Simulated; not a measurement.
# Calculated records

```xyz
5
Lattice="5.341 0.000 0.000 0.000 5.341 0.000 0.000 0.000 5.341" Properties=species:S:1:pos:R:3 pbc="T T T" subject="LuGaTe3 (invented, perovskite type): runs on the way to band edges" method="DFT PBE, scalar-relativistic, plane waves, PAW" program="unnamed code" settings_of_one_run="cutoff 420 eV, 8×8×8 k-mesh, Gaussian occupations, smearing width 0.1 eV" cost="4 runs, 32 s in all on 4 threads of Intel Xeon Platinum 8488C (Sapphire Rapids), shared host (the runs of this entry)" notes="The structure was built from a prototype and need not be the compound’s stable phase. The structure was built on a prototype and is not known to exist; its stability against other structures was not tested." volume_per_atom="30.5 Å³" gap_on_the_k_mesh_of_the_ground_state="0 eV"
Lu    0.000    0.000    0.000
Ga    2.670    2.670    2.670
Te    2.670    2.670    0.000
Te    2.670    0.000    2.670
Te    0.000    2.670    2.670
```

[Launcher and loader lines and one remark on files are left out of these logs.]

[Logs are printed without paths, hosts, clocks, repeated set-up lines and the standing remarks that a program may print on its own settings, such as how far it seeks lower states.]

[Hosts, paths, dates, database ids (printed as entryN), source tags and the programs' standing remarks are cut or masked in the printed files.]
